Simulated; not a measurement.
# Ca on Ir(111): change of the work function, part 2 of 4

How does one ordered layer of Ca (fcc site) change the work function of Ir(111), and what dipole does each adsorbate carry?

Plane-wave DFT, PBEsol, built-in PAW.

So far, work function, upper face (eV): step 2 (the clean slab) 5.60.

## Step 3: The covered slab

System of this step: Ca/Ir(111). The cell holds 17 atoms: 16 Ir and 1 Ca. Cell: a = 5.431 Å, b = 5.431 Å, c = 27.496 Å, α = 90.0°, β = 90.0°, γ = 60.0°. Vacuum lies along c.

The clean slab as it ended is repeated in the plane and the adsorbate is set on one face; the cell's size fixes the coverage, and the k-mesh shrinks with it to keep the sampling density about even. Adsorbate and upper layers relax, since the dipole depends on the height.

Contents of input.yaml:

```yaml
crystal:
  lattice:
    - [5.4305800796, 0.0, 0.0]
    - [2.7152900398, 4.7030203062, 0.0]
    - [0.0, 0.0, 27.4960083564]
  atoms:
    - { symbol: Ir, position: [0.0, 0.0, 0.327320238] }
    - { symbol: Ir, position: [0.1666666667, 0.1666666667, 0.4079510338] }
    - { symbol: Ir, position: [0.3333333333, 0.3333333333, 0.487065073] }
    - { symbol: Ir, position: [0.0, 0.0, 0.5658930938] }
    - { symbol: Ir, position: [0.0, 0.5, 0.327320238] }
    - { symbol: Ir, position: [0.1666666667, 0.6666666667, 0.4079510338] }
    - { symbol: Ir, position: [0.3333333333, 0.8333333333, 0.487065073] }
    - { symbol: Ir, position: [0.0, 0.5, 0.5658930938] }
    - { symbol: Ir, position: [0.5, 0.0, 0.327320238] }
    - { symbol: Ir, position: [0.6666666667, 0.1666666667, 0.4079510338] }
    - { symbol: Ir, position: [0.8333333333, 0.3333333333, 0.487065073] }
    - { symbol: Ir, position: [0.5, 0.0, 0.5658930938] }
    - { symbol: Ir, position: [0.5, 0.5, 0.327320238] }
    - { symbol: Ir, position: [0.6666666667, 0.6666666667, 0.4079510338] }
    - { symbol: Ir, position: [0.8333333333, 0.8333333333, 0.487065073] }
    - { symbol: Ir, position: [0.5, 0.5, 0.5658930938] }
    - { symbol: Ca, position: [0.1666666667, 0.1666666667, 0.672679762] }
kpoints:
  mp_grid: { grid: [7, 7, 1] }
hamiltonian:
  xc: pbesol
scf:
  occupations: { method: fermi_dirac, width: 0.1 }
  convergence: { dr2_threshold: 1.0e-08 }
efield:
  axis: 3
  dipole_correction: true
  ramp_position: 0.97
  ramp_width: 0.06
relax:
  f_tol: 0.02
  max_steps: 60
  constraints: [{ sites: [0, 1, 4, 5, 8, 9, 12, 13] }]
output:
  bader: true
  dos: { projected: true, e_range: [-8, 4] }
  write_potential: true
  write_density: true
  volumetric_format: npy
  elf: true
```

Started as:

```sh
dft run input.yaml --threads 4 --pin off --max-ram 6144MiB --backend cpu --events-out ev --progress --plain --runs-dir out
```

Numbers of over 12 decimals in the logs are rounded to 6 here.

Log:

```text
[...]
Crystal: 17 atoms, lattice volume = 702.252 Å³
Basis set: ecut = 420 eV, 13657 PW (Γ), exchange–correlation on 80×80×384 points (8 copies of the dense FFT grid, shifted against one another)
Bands: 170, of which v1, the nominal top of the filled ones, is band 141 counted from 1 (140 counted from 0)
Symmetry: 6 space group operations
[...]
k-points: 8 of 49 (time reversal used)
[...]
SCF iter   1: F=—  HF=-190571.355250 eV  |F-HF|=—  |Δ(HF+E_count)|=         —  Δρ=1.09e-2  dr2=1.38e1  ethr=1.77e-3  p=0.449 e·Å  D=1.16e-1 V/Å  ΔV_dip=-3.18 eV  dr2_dipole=5.08e0  V_vac-E_F(+/−)=2.15/5.33 eV  ⟨swp⟩=9.1  Hψ=6318  notcnv=0
[...]
SCF iter  13: F=-190571.039807 eV  HF=-190571.039807 eV  |F-HF|=6.98e-10  |Δ(HF+E_count)|=   9.20e-9  Δρ=3.93e-7  dr2=4.54e-9  ethr=3.55e-12  p=0.376 e·Å  D=9.68e-2 V/Å  ΔV_dip=-2.66 eV  dr2_dipole=8.44e-10  V_vac-E_F(+/−)=2.97/5.64 eV  ⟨swp⟩=15.0  Hψ=9857  notcnv=0
SCF 1 converged in 13 iterations: F = -190571.039807 eV  dr2 = 4.54e-9
[...]
relax step   1: F+E_penalty+E_count = -190571.03980718 eV  Δ(F+E_penalty+E_count) = +0.000e0 eV  max|allowed force component| = 1.883e0 eV/Å  Δτ_max = 0.0000 Å  (13 SCF iters, accepted)
[...]
SCF iter  12: F=-190571.455508 eV  HF=-190571.455508 eV  |F-HF|=1.66e-9  |Δ(HF+E_count)|=   6.34e-9  Δρ=3.51e-7  dr2=3.65e-9  ethr=3.55e-12  p=0.408 e·Å  D=1.05e-1 V/Å  ΔV_dip=-2.89 eV  dr2_dipole=1.73e-10  V_vac-E_F(+/−)=2.75/5.64 eV  ⟨swp⟩=10.0  Hψ=8898  notcnv=0
SCF 2 converged in 12 iterations: F = -190571.455508 eV  dr2 = 3.65e-9
[...]
relax step   2: F+E_penalty+E_count = -190571.45550789 eV  Δ(F+E_penalty+E_count) = -4.157e-1 eV  max|allowed force component| = 1.706e0 eV/Å  Δτ_max = 0.1949 Å  (12 SCF iters, accepted)
[...]
SCF iter  12: F=-190571.754728 eV  HF=-190571.754728 eV  |F-HF|=6.17e-9  |Δ(HF+E_count)|=   2.14e-8  Δρ=6.11e-7  dr2=9.30e-9  ethr=3.55e-12  p=0.451 e·Å  D=1.16e-1 V/Å  ΔV_dip=-3.19 eV  dr2_dipole=1.19e-9  V_vac-E_F(+/−)=2.44/5.63 eV  ⟨swp⟩=13.6  Hψ=10429  notcnv=0
SCF 3 converged in 12 iterations: F = -190571.754728 eV  dr2 = 9.30e-9
relax step   3: F+E_penalty+E_count = -190571.75472792 eV  Δ(F+E_penalty+E_count) = -2.992e-1 eV  max|allowed force component| = 1.091e0 eV/Å  Δτ_max = 0.1948 Å  (12 SCF iters, accepted)
[...]
relax step   4: F+E_penalty+E_count = -190571.88298560 eV  Δ(F+E_penalty+E_count) = -1.283e-1 eV  max|allowed force component| = 2.017e-1 eV/Å  Δτ_max = 0.1999 Å  (13 SCF iters, accepted)
[...]
relax step   5: F+E_penalty+E_count = -190571.89416727 eV  Δ(F+E_penalty+E_count) = -1.118e-2 eV  max|allowed force component| = 8.111e-2 eV/Å  Δτ_max = 0.0407 Å  (11 SCF iters, accepted)
SCF iter   1: F=—  HF=-190571.893234 eV  |F-HF|=—  |Δ(HF+E_count)|=         —  Δρ=1.98e-4  dr2=2.48e-3  ethr=3.42e-6  p=0.505 e·Å  D=1.30e-1 V/Å  ΔV_dip=-3.58 eV  dr2_dipole=1.13e-3  V_vac-E_F(+/−)=2.05/5.63 eV  ⟨swp⟩=2.2  Hψ=2437  notcnv=0  defer=15
[...]
SCF iter   8: F=-190571.894588 eV  HF=-190571.894588 eV  |F-HF|=6.64e-9  |Δ(HF+E_count)|=   1.40e-8  Δρ=3.89e-7  dr2=4.64e-9  ethr=3.55e-12  p=0.505 e·Å  D=1.30e-1 V/Å  ΔV_dip=-3.58 eV  dr2_dipole=5.90e-11  V_vac-E_F(+/−)=2.05/5.63 eV  ⟨swp⟩=13.2  Hψ=9701  notcnv=0
SCF 6 converged in 8 iterations: F = -190571.894588 eV  dr2 = 4.64e-9
relax step   6: F+E_penalty+E_count = -190571.89458825 eV  Δ(F+E_penalty+E_count) = -4.210e-4 eV  max|allowed force component| = 9.683e-3 eV/Å  Δτ_max = 0.0039 Å  (8 SCF iters, accepted)
NSCF: frozen V_eff on 8 k-points
[...]
SCF converged after 8 iterations
Free energy (F): -190571.894588 eV
[...]
Internal energy: -190571.276532 eV  (E = F + TS)
E sigma→0 (E₀):  -190571.585560 eV
Entropy (-TS):   -0.618056 eV (-36.356 meV/atom)
Fermi energy:    6.184993 eV
Dipole field:    D = 0.130056 V/Å  (p = 0.504732 e·Å, saw-weighted, corrected)
Work function:   Φ+ = 2.0511 eV   Φ− = 5.6272 eV
[...]
--- Forces (eV/Å), atoms counted from 1 ---
  atom   1  Ir     0.02770513     0.01599557     0.53935095
  atom   2  Ir    -0.00000000    -0.00000000    -0.36809179
  atom   3  Ir     0.00146956     0.00084845     0.00248018
  atom   4  Ir    -0.00638619    -0.00368707     0.00239690
  atom   5  Ir     0.00000000    -0.03199113     0.53935095
  atom   6  Ir     0.11341369    -0.06547943    -0.61852657
  atom   7  Ir    -0.00000000    -0.00169691     0.00248018
  atom   8  Ir     0.00000000     0.00737414     0.00239690
  atom   9  Ir    -0.02770513     0.01599557     0.53935095
  atom  10  Ir    -0.00000000     0.13095885    -0.61852657
  atom  11  Ir    -0.00146956     0.00084845     0.00248018
  atom  12  Ir     0.00638619    -0.00368707     0.00239690
  atom  13  Ir     0.00000000    -0.00000000     0.60152351
  atom  14  Ir    -0.11341369    -0.06547943    -0.61852657
  atom  15  Ir    -0.00000000     0.00000000    -0.00968276
  atom  16  Ir     0.00000000     0.00000000    -0.00063737
  atom  17  Ca    -0.00000000    -0.00000000    -0.00018514
  max |Σ_I F_I| component: 3.08e-5 eV/Å
--- Band table (eV; the first three rows and the last of 8) ---
  k-point 0: bands = [... 137 lower, 6.7893, 6.7893, 6.8568, 6.9431, 6.9431, 7.0958, 7.0958, 7.1335, ... 25 higher]
  k-point 1: bands = [... 137 lower, 6.4677, 6.6051, 6.6338, 6.6974, 6.7307, 6.8441, 6.8490, 6.8828, ... 25 higher]
  k-point 2: bands = [... 137 lower, 5.8805, 5.8851, 5.9945, 6.1587, 6.2330, 6.3141, 6.4048, 6.4211, ... 25 higher]
  k-point 7: bands = [... 137 lower, 5.6839, 5.8616, 5.8775, 5.9077, 5.9283, 6.1818, 6.1947, 6.3974, ... 25 higher]
--- Relaxed structure (6 steps of the walk, 6 accepted, 0 SCFs on fresh bases) ---
  F+E_penalty+E_count = -190571.89458825 eV   max|allowed force component| = 9.683e-3 eV/Å
  atoms:
    - { symbol: Ir, position: [-1.7959490104491818e-17, -1.7959490104491815e-17, 0.327320238] }
    - { symbol: Ir, position: [0.166667, 0.166667, 0.407951] }
    - { symbol: Ir, position: [0.333493, 0.333493, 0.487841] }
    - { symbol: Ir, position: [-0.00344105, -0.00344105, 0.566594] }
    - { symbol: Ir, position: [0.0, 0.500000, 0.327320238] }
    - { symbol: Ir, position: [0.166667, 0.666667, 0.407951] }
    - { symbol: Ir, position: [0.333493, 0.833015, 0.487841] }
    - { symbol: Ir, position: [-0.00344105, 0.506882, 0.566594] }
    - { symbol: Ir, position: [0.500000, -1.7959490104491815e-17, 0.327320238] }
    - { symbol: Ir, position: [0.666667, 0.166667, 0.407951] }
    - { symbol: Ir, position: [0.833015, 0.333493, 0.487841] }
    - { symbol: Ir, position: [0.506882, -0.00344105, 0.566594] }
    - { symbol: Ir, position: [0.5, 0.500000, 0.327320238] }
    - { symbol: Ir, position: [0.666667, 0.666667, 0.407951] }
    - { symbol: Ir, position: [0.833333, 0.833333, 0.485344] }
    - { symbol: Ir, position: [0.5, 0.500000, 0.568297] }
    - { symbol: Ca, position: [0.166667, 0.166667, 0.649899] }
--- Bader charges: 17 sites ---
  site symbol  charge [e]  shift [e]
     0     Ir     -0.0637     0.0000
     1     Ir      0.0617     0.0000
     2     Ir      0.0501     0.0000
     3     Ir     -0.3599     0.0000
     4     Ir     -0.0637     0.0000
     5     Ir      0.0659     0.0000
     6     Ir      0.0501     0.0000
     7     Ir     -0.3600     0.0000
     8     Ir     -0.0637     0.0000
     9     Ir      0.0659     0.0000
    10     Ir      0.0501     0.0000
    11     Ir     -0.3600     0.0000
    12     Ir     -0.0672     0.0000
    13     Ir      0.0659     0.0000
    14     Ir      0.0475     0.0000
    15     Ir     -0.2436     0.0000
    16     Ca      1.1246     0.0001
  estimated error of the sums over rays = 6.7e-4 e
```

It took 5 min on 4 threads of Arm Neoverse V1, shared host; peak memory 2.9 GiB.

Relaxation path:

```
step  energy less that of the first step (eV)  largest force component (eV/Å)
   1                                   0.0000                          1.8830
   2                                  -0.4157                          1.7058
   3                                  -0.7149                          1.0910
   4                                  -0.8432                          0.2017
   5                                  -0.8544                          0.0811
   6                                  -0.8548                          0.0097
```

The run keeps the 6 symmetry operations that it works with, so distortions that break them were not tested.

The atoms that moved most (Å):

```
atom      dx      dy      dz  length
Ca17   0.000   0.000  -0.626   0.626
Ir16   0.000   0.000   0.066   0.066
Ir15   0.000   0.000  -0.047   0.047
 Ir4  -0.028  -0.016   0.019   0.038
Ir12   0.028  -0.016   0.019   0.038
 Ir8   0.000   0.032   0.019   0.038
Ir11  -0.001   0.001   0.021   0.021
 Ir7   0.000  -0.001   0.021   0.021
```

This step gave:

```yaml
energy_at_zero_smearing: -190571.5856 eV
work_function_upper_face: 2.051 eV
work_function_lower_face: 5.627 eV
dipole_along_the_normal: 0.5047 e·Å
step_between_the_vacuum_levels: -3.576 eV
```

Running mean over 2.217 Å of the planar mean; the ramp of the sawtooth is left out. Electron's electrostatic potential energy less the Fermi level against z:

```
z (Å)  electron's electrostatic potential energy less the Fermi level (eV)
  3.5                                                                 5.63
  4.0                                                                 5.63
  4.5                                                                 5.63
  5.0                                                                 5.62
  5.5                                                                 5.61
  6.0                                                                 5.55
  6.5                                                                 5.33
  7.0                                                                 4.42
  7.5                                                                0.923
  8.0                                                                -5.38
  8.5                                                                -10.7
  9.0                                                                -12.6
  9.5                                                                -13.0
 10.0                                                                -13.2
 10.5                                                                -13.3
 11.0                                                                -13.4
 11.5                                                                -13.6
 12.0                                                                -13.9
 12.5                                                                -13.9
 13.0                                                                -13.7
 13.5                                                                -13.5
 14.0                                                                -13.6
 14.5                                                                -13.6
 15.0                                                                -13.3
 15.5                                                                -12.9
 16.0                                                                -11.8
 16.5                                                                -8.18
 17.0                                                                -3.57
 17.5                                                                -1.07
 18.0                                                               -0.903
 18.5                                                               -0.861
 19.0                                                              -0.0465
 19.5                                                                0.956
 20.0                                                                 1.50
 20.5                                                                 1.76
 21.0                                                                 1.90
 21.5                                                                 1.97
 22.0                                                                 2.01
 22.5                                                                 2.03
 23.0                                                                 2.04
 23.5                                                                 2.05
 24.0                                                                 2.05
```

The density of states has structure finer than the step of the table below, so its rows give means over 0.5 eV, whole bins alone (the curve runs from -8 to 1.98 eV). Peaks (eV: height): -7.31: 36.4, -5.02: 46.4, -3.97: 49.7, -3.70: 39.2, -3.43: 43.0, -3.07: 42.8, -1.29: 47.3.

The density of states by energy, zero at the Fermi level; means over each step:

```
energy (eV)  density of states (states/eV a cell)
       -7.5                                  11.7
       -7.0                                  12.4
       -6.5                                  18.1
       -6.0                                  15.3
       -5.5                                  15.4
       -5.0                                  16.4
       -4.5                                  14.5
       -4.0                                  22.7
       -3.5                                  28.9
       -3.0                                  25.1
       -2.5                                  14.4
       -2.0                                  22.5
       -1.5                                  16.1
       -1.0                                  22.3
       -0.5                                  17.7
        0.0                                  18.2
        0.5                                  22.1
        1.0                                  17.1
        1.5                                  10.4
```

Projected DOS per atom over height of the atomic layer and energy from the Fermi level. Layers: Ir4 Ir4 Ir4 Ir4 Ca from below.

Ten even steps from '0' (0.01 states/eV) to '9' (2.21 states/eV), each cell a mean:
```
11110
22321
56642
65553
54441
53360
74460
53450
64451
53351
93370
76690
77780
45550
34430
45440
44440
34430
36640
15620
14410
02210
```
Columns: height of the atomic layer (Å) from 9 to 17.9; rows upwards: energy from the Fermi level (eV) from -7.96 to 1.95.

Valence density in the ca plane at fractional y = 0.167, with atoms of Ir and Ca within 0.2 Å of it. It is the smooth field of the valence electrons, not physical close to the nuclei.

Ten steps, logarithmic in the rise over the least value, from '0' (0.0 e/Å³) to '9' (9.0 e/Å³), each cell a mean:
```
66643334333466543466542211100000000000000000
56543344433466543456542110000000000000000000
45433467643345433345432100000000000000000000
33334699964333322233321100000000000000000000
33334799974333322233321100000000000000000000
33334689864333332334321100000000000000000000
55433466643345433455432100000000000000000000
66643334333466544466542110000000000000000000
56543344433466543456542222210000000000000000
45433467643345433344432356531000000000000000
33334699964333322233323578862000000000000000
33334799974333322233323589863000000000000000
33334689864333332233332478752000000000000000
55433466643345433345432345531000000000000000
```
Columns run along c (16.0 Å, from fractional 0.32 to 0.90 of the cell), rows up along a (5.4 Å). Atoms in or near the plane, at fractional coordinates: Ir at (0.41, 0.17), Ir at (0.41, 0.67), Ca at (0.65, 0.17).

Electrostatic potential energy in the ca plane at fractional y = 0.167, with atoms of Ir and Ca within 0.2 Å of it. With pseudopotentials it is smooth inside the atoms' cores, unlike the true potential.

Values in eV, 8 rows by 16 columns, each cell a mean:
```
-21   2   2   4 -15  -9  -9 -11   7   4   6   8   9   9   9  10
 -4   2 -28  -9  -3   0   1   0   9   9   8   9   9   9   9  10
  6  -2 -50 -26   5   7   7   8  10  10   9   9   9   9   9  10
 -4   1 -31 -11  -1   2   1   0   9   9   9   9   9   9   9  10
-21   2   2   4 -15  -9  -9 -11   7   4   6   8   9   9   9  10
 -4   2 -28  -9  -3   1   2   1  -3 -21   2   8   9   9   9  10
  6  -2 -50 -26   6   7   8   7 -17 -47  -3   7   9   9   9  10
 -4   1 -31 -11  -1   2   2   1  -4 -23   2   8   9   9   9  10
```
Columns run along c (16.0 Å, from fractional 0.32 to 0.90 of the cell; values clipped at the 3rd and 97th percentile), rows up along a (5.4 Å). Atoms in or near the plane, at fractional coordinates: Ir at (0.41, 0.17), Ir at (0.41, 0.67), Ca at (0.65, 0.17).

ELF in the ca plane at fractional y = 0.167, with atoms of Ir and Ca within 0.2 Å of it. It is the smooth field of the valence electrons, not physical close to the nuclei.

Ten even steps from '0' (0.00) to '9' (0.85), each cell a mean:
```
45433333333355434345444211100012222100000000
45433333333345433345434320000012211100000000
33333356533333333333333331101111111000000000
33333577753333322233333322111111110000000000
33333574753333321234433222111111100000000000
33333577753333322233333322111111110000000000
33333345433333333334333331100111111000000000
45433333333355434345434310000012221100000000
45433333333345434344433212210012322100000000
33333356533333333333332269862002332110000000
33333577753333322233431599994001333210000000
43333574753333321234431699995101333210000000
33333577753333322233331599984001333210000000
33333345433333333333332158851002332110000000
```
Columns run along c (16.0 Å, from fractional 0.32 to 0.90 of the cell), rows up along a (5.4 Å). Atoms in or near the plane, at fractional coordinates: Ir at (0.41, 0.17), Ir at (0.41, 0.67), Ca at (0.65, 0.17).

The relaxation took 6 steps and lowered the energy by 0.85 eV; the largest force on the free atoms ends at 0.0097 eV/Å.

By hand: a sheet of dipoles makes a step −p/(ε₀A) in the electron's potential. With e/ε₀ = 180.95 V·Å, p = 0.5047 e·Å and A = 25.54 Å², that is −180.95 × (0.5047) / 25.54 = -3.576 eV, and the two vacuum levels of the run differ by -3.576 eV.

The covered face has 2.05 eV, -3.55 eV against the clean one; the bare back face has moved by -0.00 eV, a measure of how thin the slab is.

## Step 4: Work function against coverage

This step: plane-wave DFT, PBEsol, built-in PAW; work function against coverage.

The runs are now put side by side.

This step gave:

* work function of the clean face: 5.599 eV
* largest change of the work function: -3.548 eV

Work function of the covered face against coverage:

```
coverage (adsorbates/nm²)  work function of the covered face (eV)
                     0.00                                    5.60
                     3.92                                    2.05
```

The dipole per adsorbate comes from the change of the cell's dipole. Coverage, by row:

```
coverage (1/nm²)  coverage (ML)  work function (eV)  change (eV)  dipole per adsorbate, positive end outwards (debye)  mean height of the added atoms over the highest substrate atom (Å)
           3.915           0.25               2.051       -3.548                                                2.404                                                               2.244
```

[end of part 2 of 4]

[Logs are printed without paths, hosts, clocks, repeated set-up lines and the standing remarks that a program may print on its own settings, such as how far it seeks lower states.]

[Hosts, paths, dates, database ids (printed as entryN), source tags and the programs' standing remarks are cut or masked in the printed files.]

[Maps of the electrostatic potential energy from the program leave out the sawtooth potential of an applied field or a dipole correction, so their vacuum need not be flat; planar profiles and work functions include it.]
